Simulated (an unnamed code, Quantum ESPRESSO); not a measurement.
# honeycomb AlN, 1 layer: response to a perpendicular field, part 4 of 5

Aim: how honeycomb AlN, 1 layer screens a field along its normal, and what the field does to its bands.

Quantum ESPRESSO 7.5; plane-wave DFT, RPBE, GBRV ultrasoft pseudopotentials made under PBE; geometry and cross-check by the unnamed code with PAW datasets.

So far. Step 5 (Band structure: no field): Along this path the valence top lies at K and the conduction bottom at Γ. Step 6 (SCF with pw.x: field 0.1 V/Å): The dipole goes from 0.0000 to 0.0128 e Å, 0.1276 e Å per V/Å.

## Step 7: Electrostatic potential

Contents of f1.pot.in:

```
&inputpp
  prefix = 'f1'
  outdir = './out'
  filplot = 'f1.pot.dat'
  plot_num = 11
/
```

Launch:

```
OMP_NUM_THREADS=1 mpirun -n 2 pp.x -in f1.pot.in > f1.pot.out
```

This step gave:

```
slope of the potential above                                          : 0.1000 eV/Å
upper vacuum line continued to the top atoms, over the valence top    : 5.055 eV
slope of the potential below                                          : 0.09996 eV/Å
lower vacuum line continued to the bottom atoms, over the valence top : 5.328 eV
```

The slope in the vacuum is 0.100 eV/Å for an applied 0.10 V/Å, as it should be.

## Step 8: Ground state: field 0.2 V/Å

Contents of f2.in:

```
&control
  prefix = 'f2'
  outdir = './out'
  pseudo_dir = './pseudo'
  calculation = 'scf'
  tprnfor = .true.
  tefield = .true.
  dipfield = .true.
/
&system
  ibrav = 0
  nat = 2
  ntyp = 2
  ecutwfc = 40
  ecutrho = 200
  input_dft = 'rpbe'
  occupations = 'smearing'
  smearing = 'fd'
  degauss = 0.004
  edir = 3
  emaxpos = 0.97
  eopreg = 0.04
  eamp = 0.00388938
/
&electrons
  conv_thr = 1e-09
  mixing_beta = 0.4
  electron_maxstep = 120
  mixing_mode = 'plain'
  startingpot = 'file'
/
ATOMIC_SPECIES
  N   14.0070  n_pbe_v1.2.uspp.F.UPF
  Al  26.9815  al_pbe_v1.uspp.F.UPF
CELL_PARAMETERS angstrom
  3.12706298886493 0.00000000000000 0.00000000000000
  -1.56353149443247 2.70811598759113 -0.00000000000000
  0.00000000000000 -0.00000000000000 17.00000000000000
ATOMIC_POSITIONS crystal
  N   0.666666666667 0.333333333333 0.499999680562
  Al  0.333333333333 0.666666666667 0.500000319438
K_POINTS automatic
  12 12 1 0 0 0
```

Launch:

```
cp -r out/f0.save out/f2.save
OMP_NUM_THREADS=1 mpirun -n 2 pw.x -nk 2 -in f2.in > f2.out
```

The log of the run:

```text
[banner, memory and clock lines left out]
Program PWSCF v.7.5 starts
[...]
number of electrons       =         8.00
     number of Kohn-Sham states=            8
     kinetic-energy cutoff     =      40.0000  Ry
     charge density cutoff     =     200.0000  Ry
[...]
number of k points=    74  Fermi-Dirac smearing, width (Ry)=  0.0040
[...]
Dense  grid:    46303 G-vectors     FFT dimensions: (  27,  27, 150)
[...]
The initial density is read from file :
[...]
negative rho (up, down):  2.675E-04 0.000E+00
[...]
Starting wfcs are    8 randomized atomic wfcs
[...]
negative rho (up, down):  2.664E-04 0.000E+00
[...]
estimated scf accuracy    <       0.00148150 Ry
[...]
negative rho (up, down):  2.666E-04 0.000E+00
[...]
estimated scf accuracy    <       0.00015952 Ry
[...]
negative rho (up, down):  2.668E-04 0.000E+00
[...]
estimated scf accuracy    <       0.00000134 Ry
[...]
negative rho (up, down):  2.668E-04 0.000E+00
[...]
estimated scf accuracy    <       0.00000030 Ry
[...]
negative rho (up, down):  2.669E-04 0.000E+00
[...]
estimated scf accuracy    <       0.00000003 Ry
[...]
negative rho (up, down):  2.669E-04 0.000E+00
[...]
estimated scf accuracy    <       0.00000003 Ry
[...]
negative rho (up, down):  2.669E-04 0.000E+00
[...]
Computed dipole along edir(3) :
        Dipole                0.0482 Ry au,          0.1226 Debye
        Dipole field          0.0006 Ry au,
        E field amplitude [Ha a.u.]:  3.8894E-03
        Potential amp.        0.2014 Ry
        Total length         30.8403 bohr
[...]
the Fermi energy is    -1.8512 ev
!    total energy              =     -27.01637791 Ry
     estimated scf accuracy    <          9.8E-11 Ry
     smearing contrib. (-TS)   =      -0.00000000 Ry
     internal energy E=F+TS    =     -27.01637791 Ry
[...]
one-electron contribution =    -116.88708527 Ry
     hartree contribution      =      60.56681628 Ry
     xc contribution           =      -9.81960467 Ry
     ewald contribution        =      39.12384079 Ry
     electric field correction =      -0.00034505 Ry
     convergence has been achieved in   7 iterations
     negative rho (up, down):  2.669E-04 0.000E+00
[...]
Total force =     0.003856     Total SCF correction =     0.000029
[...]
```

This step gave:

- free energy: -367.5765 eV
- Fermi energy: -1.851 eV
- dipole along the normal: 0.02552 e·Å
- valence top, on the run's zero: -3.375 eV
- conduction bottom, on the run's zero: -0.4614 eV
- gap by band count: 2.914 eV

The dipole goes from 0.0000 to 0.0255 e Å, 0.1276 e Å per V/Å.

## Step 9: Potential by pp.x

Contents of f2.pot.in:

```
&inputpp
  prefix = 'f2'
  outdir = './out'
  filplot = 'f2.pot.dat'
  plot_num = 11
/
```

Launch:

```
OMP_NUM_THREADS=1 mpirun -n 2 pp.x -in f2.pot.in > f2.pot.out
```

Read from the output:

* slope of the potential above: 0.2000 eV/Å
* upper vacuum line continued to the top atoms, over the valence top: 4.921 eV
* slope of the potential below: 0.2000 eV/Å
* lower vacuum line continued to the bottom atoms, over the valence top: 5.466 eV

The slope in the vacuum is 0.200 eV/Å for an applied 0.20 V/Å, as it should be.

## Step 10: Band structure: field 0.2 V/Å

Contents of f2.bands.in:

```
&control
  prefix = 'f2.bands'
  outdir = './out'
  pseudo_dir = './pseudo'
  calculation = 'bands'
  tefield = .true.
  dipfield = .true.
/
&system
  ibrav = 0
  nat = 2
  ntyp = 2
  ecutwfc = 40
  ecutrho = 200
  input_dft = 'rpbe'
  occupations = 'smearing'
  smearing = 'fd'
  degauss = 0.004
  edir = 3
  emaxpos = 0.97
  eopreg = 0.04
  eamp = 0.00388938
  nbnd = 10
/
&electrons
  conv_thr = 1e-07
  mixing_beta = 0.4
  electron_maxstep = 120
  mixing_mode = 'local-TF'
/
ATOMIC_SPECIES
  N   14.0070  n_pbe_v1.2.uspp.F.UPF
  Al  26.9815  al_pbe_v1.uspp.F.UPF
CELL_PARAMETERS angstrom
  3.12706298886493 0.00000000000000 0.00000000000000
  -1.56353149443247 2.70811598759113 -0.00000000000000
  0.00000000000000 -0.00000000000000 17.00000000000000
ATOMIC_POSITIONS crystal
  N   0.666666666667 0.333333333333 0.499999680562
  Al  0.333333333333 0.666666666667 0.500000319438
K_POINTS crystal_b
4
  0.0000000000 0.0000000000 0.0000000000 14
  0.5000000000 0.0000000000 0.0000000000 14
  0.3333333333 0.3333333333 0.0000000000 14
  0.0000000000 0.0000000000 0.0000000000 1
```

Launch:

```
cp -r out/f2.save out/f2.bands.save
cp out/f2.xml out/f2.bands.xml
OMP_NUM_THREADS=1 mpirun -n 2 pw.x -nk 2 -in f2.bands.in > f2.bands.out
```

The log of the run:

```text
[banner, memory and clock lines left out]
Program PWSCF v.7.5 starts
[citation notice left out]

[...]
bravais-lattice index     =            0
     lattice parameter (alat)  =       5.9093  a.u.
     unit-cell volume          =     971.5148 (a.u.)^3
     number of atoms/cell      =            2
     number of atomic types    =            2
     number of electrons       =         8.00
     number of Kohn-Sham states=           10
     kinetic-energy cutoff     =      40.0000  Ry
     charge density cutoff     =     200.0000  Ry
     Exchange-correlation= RPBE
                           (   1   4  44   4   0   0   0)

[...]
PseudoPot. # 1 for N  read from file:
     ./pseudo/n_pbe_v1.2.uspp.F.UPF
     Pseudo is Ultrasoft + core correction, Zval =  5.0
     Generated by new atomic code, or converted to UPF format
     Using radial grid of  729 points,  4 beta functions with:
                l(1) =   0
                l(2) =   0
                l(3) =   1
                l(4) =   1
     Q(r) pseudized with  8 coefficients,  rinner =    0.900   0.900   0.900

     PseudoPot. # 2 for Al read from file:
     ./pseudo/al_pbe_v1.uspp.F.UPF
     Pseudo is Ultrasoft + core correction, Zval =  3.0
     Generated by new atomic code, or converted to UPF format
     Using radial grid of  893 points,  3 beta functions with:
                l(1) =   0
                l(2) =   1
                l(3) =   2
     Q(r) pseudized with  8 coefficients,  rinner =    0.900   0.900   0.900
                                                       0.900   0.900

     atomic species   valence    mass     pseudopotential
     N                 5.00    14.00700     N ( 1.00)
     Al                3.00    26.98150     Al( 1.00)

     No symmetry found

[...]
number of k points=    43  Fermi-Dirac smearing, width (Ry)=  0.0040
[...]
Dense  grid:    46303 G-vectors     FFT dimensions: (  27,  27, 150)

     Smooth grid:    33171 G-vectors     FFT dimensions: (  24,  24, 135)

     The potential is recalculated from file :
     ./out/f2.bands.save/charge-density

     negative rho (up, down):  2.669E-04 0.000E+00

     Adding external electric field

     Computed dipole along edir(3) :
        Dipole                0.0482 Ry au,          0.1226 Debye
        Dipole field          0.0006 Ry au,

        E field amplitude [Ha a.u.]:  3.8894E-03
        Potential amp.        0.2014 Ry
        Total length         30.8403 bohr

     Starting wfcs are    8 randomized atomic wfcs +    2 random wfcs

     Band Structure Calculation
     Davidson diagonalization with overlap

     ethr =  1.25E-09,  avg # of iterations = 44.4

     End of band structure calculation

          k = 0.0000 0.0000 0.0000 (  4091 PWs)   bands (ev):

   -17.0687  -5.6199  -4.0735  -4.0735  -0.4613   0.8936   1.5918   2.7099
     3.2270   4.9976

          k = 0.0357 0.0206 0.0000 (  4091 PWs)   bands (ev):

   -17.0550  -5.6023  -4.1483  -4.0846  -0.4126   0.9213   1.6137   2.7451
     3.2469   5.0316

[...]
```

Numbers from this step:

| Property | Result |
| --- | --- |
| conduction bottom, on the run's zero | -0.4613 eV |

Band numbers count within the set of bands kept for display. The electronic bands at the labelled points (eV, zero at the highest filled level of the SCF mesh; v1 is the highest filled band, c1 the lowest empty one):

```tsv
point	v3	v2	v1	c1	c2	c3	c4
Γ	-2.24	-0.70	-0.70	2.91	4.27	4.97	6.09
halfway	-2.98	-1.45	-1.11	4.47	5.46	5.93	7.32
M	-4.83	-1.47	-0.29	5.38	6.22	8.31	9.07
halfway	-4.54	-2.37	-0.16	5.67	7.20	8.58	9.20
K	-3.84	-3.62	0.00	6.08	8.15	8.39	9.24
halfway	-3.24	-1.54	-1.21	4.93	5.74	6.25	7.61
Γ	-2.24	-0.70	-0.70	2.91	4.27	4.97	6.09
```

The electronic bands as a text plot (rows in eV, shown from -4.8 to 6.6 only):

```
    6.4 |+ +++++    +++    ++++++              ++   ++     ++++++
    5.9 |++      ++++++++++        +++++++++++++++++++++        +
    5.4 |     ++++++   ++++++++++++                +  +++++++
    4.9 |++++++++   +++                             ++  +++  ++++
    4.5 |+++++     +                                  ++   ++++++
    4.0 |       +++                                     +
    3.5 |    +++                                         ++++
    3.0 |++++                                                ++++
    2.6 |
    2.1 |
    1.6 |
    1.1 |
    0.6 |
    0.2 |                             ******
   -0.3 |                 ************      *****
   -0.8 |********    *****                       ***     ********
   -1.3 |    *   *************                      *****  ***
   -1.7 |     *****           ***                  ***  ***
   -2.2 |*****  *                ***           ****     *  ******
   -2.7 |        **                 **        *       **
   -3.2 |          *                  **    **      **
   -3.6 |           ***                 ****       *
   -4.1 |              *              *** *********
   -4.6 |               **************
         Γ                   M           K                      Γ
```

Upper empty bands that drop with the field can be states of the vacuum, held by the sawtooth; they depend on the cell's width.

Along this path the valence top lies at K and the conduction bottom at Γ.

## Step 11: Ground state: field 0.3 V/Å

f3.in, as its differences from the input of step 8:

```diff
@@ -1,3 +1,3 @@
 &control
-  prefix = 'f2'
+  prefix = 'f3'
   outdir = './out'
@@ -22,3 +22,3 @@
   eopreg = 0.04
-  eamp = 0.00388938
+  eamp = 0.00583407
 /
```

Launch:

```
cp -r out/f0.save out/f3.save
OMP_NUM_THREADS=1 mpirun -n 2 pw.x -nk 2 -in f3.in > f3.out
```

The log of the run:

```text
[banner, memory and clock lines left out]
Program PWSCF v.7.5 starts
[...]
number of electrons       =         8.00
     number of Kohn-Sham states=            8
     kinetic-energy cutoff     =      40.0000  Ry
     charge density cutoff     =     200.0000  Ry
[...]
number of k points=    74  Fermi-Dirac smearing, width (Ry)=  0.0040
[...]
Dense  grid:    46303 G-vectors     FFT dimensions: (  27,  27, 150)
[...]
The initial density is read from file :
[...]
negative rho (up, down):  2.675E-04 0.000E+00
[...]
Starting wfcs are    8 randomized atomic wfcs
[...]
negative rho (up, down):  2.649E-04 0.000E+00
[...]
estimated scf accuracy    <       0.00335401 Ry
[...]
negative rho (up, down):  2.655E-04 0.000E+00
[...]
estimated scf accuracy    <       0.00036977 Ry
[...]
negative rho (up, down):  2.660E-04 0.000E+00
[...]
estimated scf accuracy    <       0.00000302 Ry
[...]
negative rho (up, down):  2.661E-04 0.000E+00
[...]
estimated scf accuracy    <       0.00000051 Ry
[...]
negative rho (up, down):  2.662E-04 0.000E+00
[...]
estimated scf accuracy    <       0.00000004 Ry
[...]
negative rho (up, down):  2.662E-04 0.000E+00
[...]
estimated scf accuracy    <          4.8E-09 Ry
[...]
negative rho (up, down):  2.663E-04 0.000E+00
[...]
Computed dipole along edir(3) :
        Dipole                0.0723 Ry au,          0.1839 Debye
        Dipole field          0.0009 Ry au,
        E field amplitude [Ha a.u.]:  5.8341E-03
        Potential amp.        0.3021 Ry
        Total length         30.8403 bohr
[...]
the Fermi energy is    -1.8358 ev
!    total energy              =     -27.01661233 Ry
     estimated scf accuracy    <          7.1E-11 Ry
     smearing contrib. (-TS)   =      -0.00000000 Ry
     internal energy E=F+TS    =     -27.01661233 Ry
[...]
one-electron contribution =    -116.88530972 Ry
     hartree contribution      =      60.56512829 Ry
     xc contribution           =      -9.81949525 Ry
     ewald contribution        =      39.12384079 Ry
     electric field correction =      -0.00077644 Ry
     convergence has been achieved in   7 iterations
     negative rho (up, down):  2.663E-04 0.000E+00
[...]
Total force =     0.005782     Total SCF correction =     0.000001
[...]
```

Numbers from this step:

```
free energy                          : -367.5797 eV
Fermi energy                         : -1.836 eV
dipole along the normal              : 0.03829 e·Å
valence top, on the run's zero       : -3.364 eV
conduction bottom, on the run's zero : -0.4863 eV
gap by band count                    : 2.878 eV
```

The dipole goes from 0.0000 to 0.0383 e Å, 0.1276 e Å per V/Å.

## Step 12: Potential by pp.x

Contents of f3.pot.in:

```
&inputpp
  prefix = 'f3'
  outdir = './out'
  filplot = 'f3.pot.dat'
  plot_num = 11
/
```

Launch:

```
OMP_NUM_THREADS=1 mpirun -n 2 pp.x -in f3.pot.in > f3.pot.out
```

Read from the output:

- slope of the potential above: 0.3000 eV/Å
- upper vacuum line continued to the top atoms, over the valence top: 4.789 eV
- slope of the potential below: 0.2999 eV/Å
- lower vacuum line continued to the bottom atoms, over the valence top: 5.606 eV

The slope in the vacuum is 0.300 eV/Å for an applied 0.30 V/Å, as it should be.

Each curve counts from the valence top of its own run.

The runs together. Potential energy against z:

```tsv
z (Å)	potential at 0 V/Å (eV)	potential at 0.1 V/Å (eV)	potential at 0.2 V/Å (eV)	potential at 0.3 V/Å (eV)
0	5.19	4.83	4.48	4.13
1	5.19	4.58	3.97	3.36
2	5.19	4.68	4.17	3.66
3	5.19	4.78	4.37	3.96
4	5.19	4.88	4.57	4.26
5	5.19	4.97	4.76	4.55
6	5.15	5.03	4.92	4.80
7	4.48	4.45	4.42	4.38
8	-6.05	-6.05	-6.06	-6.06
9	-6.05	-6.05	-6.05	-6.04
10	4.48	4.52	4.55	4.59
11	5.15	5.26	5.38	5.50
12	5.19	5.40	5.62	5.84
13	5.19	5.51	5.82	6.14
14	5.19	5.61	6.02	6.44
15	5.19	5.71	6.22	6.74
16	5.19	5.81	6.42	7.04
```

## Step 13: Bands along a path: field 0.3 V/Å

f3.bands.in, as its differences from the input of step 10:

```diff
@@ -1,3 +1,3 @@
 &control
-  prefix = 'f2.bands'
+  prefix = 'f3.bands'
   outdir = './out'
@@ -21,3 +21,3 @@
   eopreg = 0.04
-  eamp = 0.00388938
+  eamp = 0.00583407
   nbnd = 10
```

Launch:

```
cp -r out/f3.save out/f3.bands.save
cp out/f3.xml out/f3.bands.xml
OMP_NUM_THREADS=1 mpirun -n 2 pw.x -nk 2 -in f3.bands.in > f3.bands.out
```

The log of the run:

```text
[banner, memory and clock lines left out]
Program PWSCF v.7.5 starts
[citation notice left out]

[...]
bravais-lattice index     =            0
     lattice parameter (alat)  =       5.9093  a.u.
     unit-cell volume          =     971.5148 (a.u.)^3
     number of atoms/cell      =            2
     number of atomic types    =            2
     number of electrons       =         8.00
     number of Kohn-Sham states=           10
     kinetic-energy cutoff     =      40.0000  Ry
     charge density cutoff     =     200.0000  Ry
     Exchange-correlation= RPBE
                           (   1   4  44   4   0   0   0)

[...]
PseudoPot. # 1 for N  read from file:
     ./pseudo/n_pbe_v1.2.uspp.F.UPF
     Pseudo is Ultrasoft + core correction, Zval =  5.0
     Generated by new atomic code, or converted to UPF format
     Using radial grid of  729 points,  4 beta functions with:
                l(1) =   0
                l(2) =   0
                l(3) =   1
                l(4) =   1
     Q(r) pseudized with  8 coefficients,  rinner =    0.900   0.900   0.900

     PseudoPot. # 2 for Al read from file:
     ./pseudo/al_pbe_v1.uspp.F.UPF
     Pseudo is Ultrasoft + core correction, Zval =  3.0
     Generated by new atomic code, or converted to UPF format
     Using radial grid of  893 points,  3 beta functions with:
                l(1) =   0
                l(2) =   1
                l(3) =   2
     Q(r) pseudized with  8 coefficients,  rinner =    0.900   0.900   0.900
                                                       0.900   0.900

     atomic species   valence    mass     pseudopotential
     N                 5.00    14.00700     N ( 1.00)
     Al                3.00    26.98150     Al( 1.00)

     No symmetry found

[...]
number of k points=    43  Fermi-Dirac smearing, width (Ry)=  0.0040
[...]
Dense  grid:    46303 G-vectors     FFT dimensions: (  27,  27, 150)

     Smooth grid:    33171 G-vectors     FFT dimensions: (  24,  24, 135)

     The potential is recalculated from file :
     ./out/f3.bands.save/charge-density

     negative rho (up, down):  2.663E-04 0.000E+00

     Adding external electric field

     Computed dipole along edir(3) :
        Dipole                0.0723 Ry au,          0.1839 Debye
        Dipole field          0.0009 Ry au,

        E field amplitude [Ha a.u.]:  5.8341E-03
        Potential amp.        0.3021 Ry
        Total length         30.8403 bohr

     Starting wfcs are    8 randomized atomic wfcs +    2 random wfcs

     Band Structure Calculation
     Davidson diagonalization with overlap

     ethr =  1.25E-09,  avg # of iterations = 41.1

     End of band structure calculation

          k = 0.0000 0.0000 0.0000 (  4091 PWs)   bands (ev):

   -17.0575  -5.6091  -4.0624  -4.0624  -0.4863   0.5623   1.5331   2.7059
     3.3634   5.0185

          k = 0.0357 0.0206 0.0000 (  4091 PWs)   bands (ev):

   -17.0438  -5.5916  -4.1372  -4.0736  -0.4391   0.5916   1.5556   2.7377
     3.3860   5.0516

[...]
```

Band numbers count within the set of bands kept for display. Electronic bands along the path, in eV, zero at the highest filled level of the SCF mesh; v1 is the highest filled band, c1 the lowest empty one:

```tsv
point	v3	v2	v1	c1	c2	c3	c4
Γ	-2.25	-0.70	-0.70	2.88	3.93	4.90	6.07
halfway	-2.98	-1.45	-1.11	4.40	5.24	5.79	7.18
M	-4.83	-1.47	-0.29	5.38	6.22	8.27	8.79
halfway	-4.54	-2.37	-0.16	5.66	7.20	8.54	9.10
K	-3.84	-3.62	0.00	6.08	8.15	8.37	9.24
halfway	-3.24	-1.54	-1.21	4.84	5.65	6.01	7.50
Γ	-2.25	-0.70	-0.70	2.88	3.93	4.90	6.07
```

The electronic bands as a text plot (rows in eV, shown from -4.8 to 6.7 only):

```
    6.5 |+   +++       +       ++              ++  +     ++++   +
    6.0 |++++      ++++++++++++      +++++++++++++++++++     ++++
    5.5 |       +++ +  ++++++++++++++            +++++  +++
    5.0 |+++++++ +++ ++                             +++++  ++++++
    4.6 |     +++  ++                                 ++ ++
    4.1 |+++++   ++                                     +  ++++++
    3.6 |     +++                                        ++++
    3.1 |+++++                                               ++++
    2.6 |
    2.2 |
    1.7 |
    1.2 |
    0.7 |
    0.2 |                               **
   -0.3 |                 **************  *******
   -0.7 |********      ***                       ***     ********
   -1.2 |  ***   **********                         *****  ***
   -1.7 |     *****        ******                  ********
   -2.2 |********                ***             **     *  ******
   -2.7 |        **                 **        ***     **
   -3.1 |          *                  **    **      **
   -3.6 |           ***                 ****       *
   -4.1 |              *              *** *********
   -4.6 |               **************
         Γ                   M           K                      Γ
```

Upper empty bands that drop with the field can be states of the vacuum, held by the sawtooth; they depend on the cell's width.

Along this path the valence top lies at K and the conduction bottom at Γ.

(Continued in part 5 of 5.)

[Logs are printed without paths, hosts, clocks, repeated set-up lines and the standing remarks that a program may print on its own settings, such as how far it seeks lower states.]

[Hosts, paths, dates, database ids (printed as entryN), source tags and the programs' standing remarks are cut or masked in the printed files.]

[Maps of the electrostatic potential energy from the unnamed code leave out the sawtooth potential of an applied field or a dipole correction, so their vacuum need not be flat; planar profiles and work functions include it.]
